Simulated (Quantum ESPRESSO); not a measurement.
# C (Diamond): zone-centre phonons, part 3 of 4

Aim: the zone-centre modes of C (Diamond).

Quantum ESPRESSO 7.5; DFT LDA, scalar-relativistic, plane waves, PseudoDojo norm-conserving pseudopotentials.

So far. Step 5 (Linear response at Γ): The acoustic modes at Γ come out as far as 1.4 cm⁻¹ from zero, where they should vanish, a small numerical error; the Born charges miss their sum rule by 3.8e-4 e, which is good. Step 6 (Modes with the sum rule): The rule moves no optical mode by more than 0.1 cm⁻¹.

## (8) Zone-centre response, volume × 0.94

It starts from a fresh copy of the ground state of step 7.

Contents of ph.in:

```
phonons
&inputph
   prefix = 'x'
   outdir = './tmp'
   fildyn = 's.dyn'
   tr2_ph = 1.0d-18
   epsil = .true.
/
0.000000000000 0.000000000000 0.000000000000
```

The run is started by

```bash
$ OMP_NUM_THREADS=1 mpirun -n 4 ph.x -nk 4 -in ph.in > ph.out
```

The program printed:

```text
[banners, grids, parts of the stress and lines that vanish by symmetry left out]
[banner, memory and clock lines left out]
Program PHONON v.7.5

     ./tmp/x.save/

     IMPORTANT: XC functional enforced from input :
     Exchange-correlation= PW
                           (   1   4   0   0   0   0   0)
     Any further DFT definition will be discarded
     Please, verify this is what you really want

     G-vector sticks info

     Reading collected, re-writing distributed wavefunctions in ./tmp/

     Number and degeneracy of irreps per q-point
       N         xq(1)         xq(2)         xq(3)   N irreps
       1   0.000000000   0.000000000   0.000000000       2
        3   3

     Calculation of q =    0.0000000   0.0000000   0.0000000

     phonons

     bravais-lattice index     =            0
     lattice parameter (alat)  =       4.6304  a.u.
     unit-cell volume          =      70.2018 (a.u.)^3
     number of atoms/cell      =            2
     number of atomic types    =            1
     kinetic-energy cut-off    =      90.0000  Ry
     charge density cut-off    =     360.0000  Ry
     convergence threshold     =      1.0E-18
     beta                      =       0.7000
     number of iterations used =            4
     Exchange-correlation= PW
                           (   1   4   0   0   0   0   0)

     celldm(1)=    4.63043  celldm(2)=    0.00000  celldm(3)=    0.00000
     celldm(4)=    0.00000  celldm(5)=    0.00000  celldm(6)=    0.00000

     crystal axes: (cart. coord. in units of alat)
               a(1) = ( -0.7071  0.0000  0.7071 )
               a(2) = (  0.0000  0.7071  0.7071 )
               a(3) = ( -0.7071  0.7071  0.0000 )

     reciprocal axes: (cart. coord. in units 2 pi/alat)
               b(1) = ( -0.7071 -0.7071  0.7071 )
               b(2) = (  0.7071  0.7071  0.7071 )
               b(3) = ( -0.7071  0.7071 -0.7071 )

     Atoms inside the unit cell:

     Cartesian axes

     site n.  atom      mass           positions (alat units)
        1  C      12.0110   tau(    1) = (   -0.70711    0.70711    0.70711  )
        2  C      12.0110   tau(    2) = (   -0.35355    0.35355    0.35355  )

     Computing dynamical matrix for
                    q = (   0.0000000   0.0000000   0.0000000 )

     49 Sym.Ops. (with q -> -q+G )

     G cutoff =  195.5172  (   7991 G-vectors)     FFT grid: ( 32, 32, 32)
     number of k points=    72
                       cart. coord. in units 2pi/alat
        k(    1) = (   0.0000000   0.0000000   0.0000000), wk =   0.0011574
        k(    2) = (  -0.0589256   0.0589256  -0.0589256), wk =   0.0092593
        k(    3) = (  -0.1178511   0.1178511  -0.1178511), wk =   0.0092593
        [... further k-points left out ...]

     PseudoPot. # 1 for C  read from file:
     ./pseudo/C.upf
     Pseudo is Norm-conserving + core correction, Zval =  4.0
     Using radial grid of 1234 points,  4 beta functions with:
                l(1) =   0
                l(2) =   0
                l(3) =   1
                l(4) =   1

     Mode symmetry, O_h (m-3m)  point group:

     Electric field:
     Dielectric constant
     Born effective charges as d Force / d E

     Atomic displacements:
     There are    2 irreducible representations

     Representation     1      3 modes -  To be done

     Representation     2      3 modes -  To be done

     Alpha used in Ewald sum =   2.8000

     Electric Fields Calculation

      iter #   1   av.it.:   6.2
      thresh= 1.000E-02 alpha_mix =  0.700 |ddv_scf|^2 =  2.533E-08

      iter #   2   av.it.:  10.4
      thresh= 1.592E-05 alpha_mix =  0.700 |ddv_scf|^2 =  3.008E-10

      iter #   3   av.it.:  10.6
      thresh= 1.734E-06 alpha_mix =  0.700 |ddv_scf|^2 =  1.123E-11

      iter #   4   av.it.:  10.8
      thresh= 3.351E-07 alpha_mix =  0.700 |ddv_scf|^2 =  2.038E-14

      iter #   5   av.it.:   9.9
      thresh= 1.428E-08 alpha_mix =  0.700 |ddv_scf|^2 =  1.471E-18

      iter #   6   av.it.:   9.8
      thresh= 1.213E-10 alpha_mix =  0.700 |ddv_scf|^2 =  3.777E-20

     End of electric fields calculation

          Dielectric constant in cartesian axis

          (       5.625005540      -0.000000000       0.000000000 )
          (      -0.000000000       5.625005540       0.000000000 )
          (       0.000000000      -0.000000000       5.625005540 )

          Effective charges (d Force / dE) in cartesian axis without acoustic sum rule applied (asr)

           atom    1  C     Mean Z*:       -0.00019
      Ex  (       -0.00019        0.00000       -0.00000 )
      Ey  (       -0.00000       -0.00019        0.00000 )
      Ez  (       -0.00000        0.00000       -0.00019 )
           atom    2  C     Mean Z*:       -0.00019
      Ex  (       -0.00019       -0.00000       -0.00000 )
      Ey  (        0.00000       -0.00019        0.00000 )
      Ez  (       -0.00000        0.00000       -0.00019 )

          Effective charges Sum: Mean:       -0.00037
             -0.00037        0.00000       -0.00000
             -0.00000       -0.00037        0.00000
             -0.00000        0.00000       -0.00037

          Effective charges (d Force / dE) in cartesian axis with asr applied:
           atom    1  C     Mean Z*:       -0.00000
      E*x (       -0.00000        0.00000        0.00000 )
      E*y (       -0.00000        0.00000        0.00000 )
      E*z (        0.00000        0.00000       -0.00000 )
           atom    2  C     Mean Z*:        0.00000
      E*x (        0.00000       -0.00000       -0.00000 )
      E*y (        0.00000       -0.00000       -0.00000 )
      E*z (        0.00000       -0.00000        0.00000 )

     Representation #   1 modes #   1   2   3

     Self-consistent Calculation

      iter #   1   av.it.:   6.9
      thresh= 1.000E-02 alpha_mix =  0.700 |ddv_scf|^2 =  2.038E-07

      iter #   2   av.it.:  10.6
      thresh= 4.515E-05 alpha_mix =  0.700 |ddv_scf|^2 =  1.621E-09

      iter #   3   av.it.:  10.4
      thresh= 4.026E-06 alpha_mix =  0.700 |ddv_scf|^2 =  5.314E-11

      iter #   4   av.it.:  10.8
      thresh= 7.290E-07 alpha_mix =  0.700 |ddv_scf|^2 =  9.863E-14

      iter #   5   av.it.:  10.8
      thresh= 3.141E-08 alpha_mix =  0.700 |ddv_scf|^2 =  1.147E-16

      iter #   6   av.it.:  10.6
      thresh= 1.071E-09 alpha_mix =  0.700 |ddv_scf|^2 =  4.627E-18

      iter #   7   av.it.:  10.6
      thresh= 2.151E-10 alpha_mix =  0.700 |ddv_scf|^2 =  6.633E-21

     End of self-consistent calculation

     Convergence has been achieved

     Representation #   2 modes #   4   5   6

     Self-consistent Calculation

      iter #   1   av.it.:   7.1
      thresh= 1.000E-02 alpha_mix =  0.700 |ddv_scf|^2 =  1.296E-07

      iter #   2   av.it.:  10.9
      thresh= 3.600E-05 alpha_mix =  0.700 |ddv_scf|^2 =  1.203E-09

      iter #   3   av.it.:  11.0
      thresh= 3.469E-06 alpha_mix =  0.700 |ddv_scf|^2 =  6.021E-11

      iter #   4   av.it.:  11.2
      thresh= 7.760E-07 alpha_mix =  0.700 |ddv_scf|^2 =  1.112E-13

      iter #   5   av.it.:  10.9
      thresh= 3.335E-08 alpha_mix =  0.700 |ddv_scf|^2 =  2.414E-17

      iter #   6   av.it.:  10.0
      thresh= 4.914E-10 alpha_mix =  0.700 |ddv_scf|^2 =  1.703E-18

      iter #   7   av.it.:  10.8
      thresh= 1.305E-10 alpha_mix =  0.700 |ddv_scf|^2 =  1.920E-22

     End of self-consistent calculation

     Convergence has been achieved

     Number of q in the star =    1
     List of q in the star:
          1   0.000000000   0.000000000   0.000000000

          Dielectric constant in cartesian axis

          (       5.625005540      -0.000000000       0.000000000 )
          (      -0.000000000       5.625005540       0.000000000 )
          (       0.000000000      -0.000000000       5.625005540 )

          Effective charges (d Force / dE) in cartesian axis without acoustic sum rule applied (asr)

           atom    1  C     Mean Z*:       -0.00019
      Ex  (       -0.00019        0.00000       -0.00000 )
      Ey  (       -0.00000       -0.00019        0.00000 )
      Ez  (       -0.00000        0.00000       -0.00019 )
           atom    2  C     Mean Z*:       -0.00019
      Ex  (       -0.00019       -0.00000       -0.00000 )
      Ey  (        0.00000       -0.00019        0.00000 )
      Ez  (       -0.00000        0.00000       -0.00019 )

          Effective charges Sum: Mean:       -0.00037
             -0.00037        0.00000       -0.00000
             -0.00000       -0.00037        0.00000
             -0.00000        0.00000       -0.00037

          Effective charges (d Force / dE) in cartesian axis with asr applied:
           atom    1  C     Mean Z*:       -0.00000
      E*x (       -0.00000        0.00000        0.00000 )
      E*y (       -0.00000        0.00000        0.00000 )
      E*z (        0.00000        0.00000       -0.00000 )
           atom    2  C     Mean Z*:        0.00000
      E*x (        0.00000       -0.00000       -0.00000 )
      E*y (        0.00000       -0.00000       -0.00000 )
      E*z (        0.00000       -0.00000        0.00000 )

     Diagonalizing the dynamical matrix

     q = (    0.000000000   0.000000000   0.000000000 )

 **************************************************************************
     freq (    1) =       0.014241 [THz] =       0.475018 [cm-1]
     freq (    2) =       0.014241 [THz] =       0.475018 [cm-1]
     freq (    3) =       0.014241 [THz] =       0.475018 [cm-1]
     freq (    4) =      42.162702 [THz] =    1406.396344 [cm-1]
     freq (    5) =      42.162702 [THz] =    1406.396344 [cm-1]
     freq (    6) =      42.162702 [THz] =    1406.396344 [cm-1]
 **************************************************************************

     Mode symmetry, O_h (m-3m)  point group:

     freq (   1-   3) =          0.5  [cm-1]   --> T_1u G_15  G_4- I
     freq (   4-   6) =       1406.4  [cm-1]   --> T_2g G_25' G_5+ R
```

Elapsed: 20 s, on 4 MPI ranks of Arm Neoverse V2, shared host.

This step gave:

```
largest acoustic frequency at the zone centre before the sum rule : 0.48 cm⁻¹
highest optical zone-centre mode (no LO-TO term)                  : 1406 cm⁻¹
lowest optical zone-centre mode                                   : 1406 cm⁻¹
mean high-frequency dielectric constant                           : 5.625
```

Born charge (rows field, columns displacement), before the sum rule (e), principal values of the symmetric part by kind of site:

```tsv
atom	atoms with these values	low	middle	high	mean
C1	2	-0.0002	-0.0002	-0.0002	-0.0002
```

In full for C1:

```
-0.0002  0.0000  0.0000
 0.0000 -0.0002  0.0000
 0.0000  0.0000 -0.0002
```

High-frequency dielectric tensor:

```
5.62 0.00 0.00
0.00 5.62 0.00
0.00 0.00 5.62
```

The highest optical mode lies at 1406.4 cm⁻¹.

## (9) Ground state, volume × 0.97

Contents of scf.in:

```
&control
   calculation = 'scf'
   prefix = 'x'
   outdir = './tmp'
   pseudo_dir = './pseudo'
   tprnfor = .true.
   tstress = .true.
/
&system
   ibrav = 0
   nat = 2
   ntyp = 1
   ecutwfc = 90.0
   occupations = 'fixed'
   nbnd = 6
/
&electrons
   conv_thr = 1.0d-12
   mixing_beta = 0.7
   electron_maxstep = 100
/
ATOMIC_SPECIES
 C      12.0110  C.upf
CELL_PARAMETERS angstrom
    -1.750875408    0.000000000    1.750875408
     0.000000000    1.750875408    1.750875408
    -1.750875408    1.750875408    0.000000000
ATOMIC_POSITIONS crystal
 C      0.500000000   0.500000000   0.500000000
 C      0.250000000   0.250000000   0.250000000
K_POINTS automatic
 12 12 12 0 0 0
```

The run is started by

```bash
$ OMP_NUM_THREADS=1 mpirun -n 4 pw.x -nk 4 -in scf.in > scf.out
```

The program printed:

```text
[banners, grids, parts of the stress and lines that vanish by symmetry left out]
[banner, memory and clock lines left out]
Program PWSCF v.7.5

[...]
kinetic-energy cutoff     =      90.0000  Ry
     charge density cutoff     =     360.0000  Ry
     scf convergence threshold =      1.0E-12
[...]
Exchange-correlation= SLA  PW   NOGX NOGC
                           (   1   4   0   0   0   0   0)
[...]
48 Sym. Ops., with inversion, found (24 have fractional translation)
[...]
number of k points=    72
[...]
End of self-consistent calculation
[...]
highest occupied, lowest unoccupied level (ev):    14.1458   18.4507
!    total energy              =     -24.12821161 Ry
[...]
convergence has been achieved in  11 iterations
[...]
atom    1 type  1   force =     0.00000000    0.00000000   -0.00000000
     atom    2 type  1   force =    -0.00000000   -0.00000000    0.00000000
     Total force =     0.000000     Total SCF correction =     0.000000
[...]
total   stress  (Ry/bohr**3)                   (kbar)     P=      149.56
[...]
XML data file, charge density, pseudopotentials, collected wavefunctions
```

Elapsed: 2.3 s, on 4 MPI ranks; 8.7 s of CPU time.

Read from the output:

```yaml
volume_per_atom: 5.367 Å³
pressure: 14.96 GPa
gap_on_the_k_mesh: 4.305 eV
```

## (10) Linear response at Γ, volume × 0.97

It starts from a fresh copy of the ground state of step 9.

ph.in is that of step 8.

The run is started by

```bash
$ OMP_NUM_THREADS=1 mpirun -n 4 ph.x -nk 4 -in ph.in > ph.out
```

The program printed:

```text
[banners, grids, parts of the stress and lines that vanish by symmetry left out]
[banner, memory and clock lines left out]
Program PHONON v.7.5

[...]
Exchange-correlation= PW
                           (   1   4   0   0   0   0   0)
[...]
kinetic-energy cut-off    =      90.0000  Ry
     charge density cut-off    =     360.0000  Ry
     convergence threshold     =      1.0E-18
[...]
Exchange-correlation= PW
                           (   1   4   0   0   0   0   0)
[...]
q = (   0.0000000   0.0000000   0.0000000 )
     49 Sym.Ops. (with q -> -q+G )
     G cutoff =  199.6554  (   8363 G-vectors)     FFT grid: ( 32, 32, 32)
     number of k points=    72
[...]
Mode symmetry, O_h (m-3m)  point group:
[...]
Dielectric constant
[...]
End of electric fields calculation
          Dielectric constant in cartesian axis
          (       5.664717447      -0.000000000       0.000000000 )
[...]
Ey  (       -0.00000       -0.00019       -0.00000 )
      Ez  (        0.00000       -0.00000       -0.00019 )
           atom    2  C     Mean Z*:       -0.00019
      Ex  (       -0.00019        0.00000        0.00000 )
      Ey  (        0.00000       -0.00019        0.00000 )
      Ez  (        0.00000       -0.00000       -0.00019 )
          Effective charges Sum: Mean:       -0.00037
[...]
Effective charges (d Force / dE) in cartesian axis with asr applied:
           atom    1  C     Mean Z*:        0.00000
[...]
atom    2  C     Mean Z*:       -0.00000
[...]
q = (    0.000000000   0.000000000   0.000000000 )
[...]
freq (    1) =      -0.035870 [THz] =      -1.196490 [cm-1]
     freq (    2) =      -0.035870 [THz] =      -1.196490 [cm-1]
     freq (    3) =      -0.035870 [THz] =      -1.196490 [cm-1]
     freq (    4) =      40.858208 [THz] =    1362.883119 [cm-1]
     freq (    5) =      40.858208 [THz] =    1362.883119 [cm-1]
     freq (    6) =      40.858208 [THz] =    1362.883119 [cm-1]
[...]
Mode symmetry, O_h (m-3m)  point group:
     freq (   1-   3) =         -1.2  [cm-1]   --> T_1u G_15  G_4- I
     freq (   4-   6) =       1362.9  [cm-1]   --> T_2g G_25' G_5+ R
```

Run time: 19 s. Hardware: 4 MPI ranks.

Read from the output:

```yaml
largest_acoustic_frequency_at_the_zone_centre_before_the_sum_rule: -1.2 cm⁻¹
highest_optical_zone_centre_mode_no_lo_to_term: 1363 cm⁻¹
lowest_optical_zone_centre_mode: 1363 cm⁻¹
mean_high_frequency_dielectric_constant: 5.665
```

Born charge (rows field, columns displacement), before the sum rule (e), principal values of the symmetric part by kind of site:

```tsv
atom	atoms with these values	low	middle	high	mean
C1	2	-0.0002	-0.0002	-0.0002	-0.0002
```

In full for C1:

```
-0.0002  0.0000  0.0000
 0.0000 -0.0002  0.0000
 0.0000  0.0000 -0.0002
```

The highest optical mode lies at 1362.9 cm⁻¹, -43.5 from the run before.

## (11) Self-consistent run for the response, volume × 1.03

scf.in, as its differences from that of step 9:

```diff
@@ -24,5 +24,5 @@
 CELL_PARAMETERS angstrom
-    -1.750875408    0.000000000    1.750875408
-     0.000000000    1.750875408    1.750875408
-    -1.750875408    1.750875408    0.000000000
+    -1.786256161    0.000000000    1.786256161
+     0.000000000    1.786256161    1.786256161
+    -1.786256161    1.786256161    0.000000000
 ATOMIC_POSITIONS crystal
```

The run is started by

```bash
$ OMP_NUM_THREADS=1 mpirun -n 4 pw.x -nk 4 -in scf.in > scf.out
```

The program printed:

```text
[banners, grids, parts of the stress and lines that vanish by symmetry left out]
[banner, memory and clock lines left out]
Program PWSCF v.7.5

[...]
kinetic-energy cutoff     =      90.0000  Ry
     charge density cutoff     =     360.0000  Ry
     scf convergence threshold =      1.0E-12
[...]
Exchange-correlation= SLA  PW   NOGX NOGC
                           (   1   4   0   0   0   0   0)
[...]
48 Sym. Ops., with inversion, found (24 have fractional translation)
[...]
number of k points=    72
[...]
End of self-consistent calculation
[...]
highest occupied, lowest unoccupied level (ev):    13.0406   17.1895
!    total energy              =     -24.12831165 Ry
[...]
convergence has been achieved in  10 iterations
[...]
atom    1 type  1   force =    -0.00000000   -0.00000000    0.00000000
     atom    2 type  1   force =     0.00000000    0.00000000   -0.00000000
     Total force =     0.000000     Total SCF correction =     0.000000
[...]
total   stress  (Ry/bohr**3)                   (kbar)     P=     -130.44
[...]
XML data file, charge density, pseudopotentials, collected wavefunctions
```

Wall time 2.2 s (4 MPI ranks); 8.4 s of CPU time.

This step gave:

| Quantity | Value |
| --- | --- |
| volume per atom | 5.699 Å³ |
| pressure | -13.04 GPa |
| gap on the k-mesh | 4.149 eV |

## (12) Zone-centre response, volume × 1.03

It starts from a fresh copy of the ground state of step 11.

ph.in is that of step 10.

The run is started by

```bash
$ OMP_NUM_THREADS=1 mpirun -n 4 ph.x -nk 4 -in ph.in > ph.out
```

The program printed:

```text
[banners, grids, parts of the stress and lines that vanish by symmetry left out]
[banner, memory and clock lines left out]
Program PHONON v.7.5

[...]
Exchange-correlation= PW
                           (   1   4   0   0   0   0   0)
[...]
kinetic-energy cut-off    =      90.0000  Ry
     charge density cut-off    =     360.0000  Ry
     convergence threshold     =      1.0E-18
[...]
Exchange-correlation= PW
                           (   1   4   0   0   0   0   0)
[...]
q = (   0.0000000   0.0000000   0.0000000 )
     49 Sym.Ops. (with q -> -q+G )
     G cutoff =  207.8059  (   8801 G-vectors)     FFT grid: ( 32, 32, 32)
     number of k points=    72
[...]
Mode symmetry, O_h (m-3m)  point group:
[...]
Dielectric constant
[...]
End of electric fields calculation
          Dielectric constant in cartesian axis
          (       5.750119283      -0.000000000      -0.000000000 )
[...]
Ey  (       -0.00000       -0.00019        0.00000 )
      Ez  (       -0.00000        0.00000       -0.00019 )
           atom    2  C     Mean Z*:       -0.00019
      Ex  (       -0.00019       -0.00000       -0.00000 )
      Ey  (       -0.00000       -0.00019        0.00000 )
      Ez  (       -0.00000        0.00000       -0.00019 )
          Effective charges Sum: Mean:       -0.00038
[...]
Effective charges (d Force / dE) in cartesian axis with asr applied:
           atom    1  C     Mean Z*:        0.00000
[...]
atom    2  C     Mean Z*:        0.00000
[...]
q = (    0.000000000   0.000000000   0.000000000 )
[...]
freq (    1) =      -0.032936 [THz] =      -1.098626 [cm-1]
     freq (    2) =      -0.032936 [THz] =      -1.098626 [cm-1]
     freq (    3) =      -0.032936 [THz] =      -1.098626 [cm-1]
     freq (    4) =      38.460958 [THz] =    1282.919480 [cm-1]
     freq (    5) =      38.460958 [THz] =    1282.919480 [cm-1]
     freq (    6) =      38.460958 [THz] =    1282.919480 [cm-1]
[...]
Mode symmetry, O_h (m-3m)  point group:
     freq (   1-   3) =         -1.1  [cm-1]   --> T_1u G_15  G_4- I
     freq (   4-   6) =       1282.9  [cm-1]   --> T_2g G_25' G_5+ R
```

Run time: 20 s. Hardware: 4 MPI ranks.

Read from the output:

```
largest acoustic frequency at the zone centre before the sum rule : -1.1 cm⁻¹
highest optical zone-centre mode (no LO-TO term)                  : 1283 cm⁻¹
lowest optical zone-centre mode                                   : 1283 cm⁻¹
mean high-frequency dielectric constant                           : 5.750
```

Born charge (rows field, columns displacement), before the sum rule (e), principal values of the symmetric part by kind of site:

```tsv
atom	atoms with these values	low	middle	high	mean
C1	2	-0.0002	-0.0002	-0.0002	-0.0002
```

In full for C1:

```
-0.0002  0.0000  0.0000
 0.0000 -0.0002  0.0000
 0.0000  0.0000 -0.0002
```

The highest optical mode lies at 1282.9 cm⁻¹, -80.0 from the run before.

(Part 3 of 4 ends here.)

[Host names and launcher messages were left out of these logs when they were recorded.]

[Logs are printed without paths, hosts, clocks, repeated set-up lines and the standing remarks that a program may print on its own settings, such as how far it seeks lower states.]

[Hosts, paths, dates, database ids (printed as entryN), source tags and the programs' standing remarks are cut or masked in the printed files.]
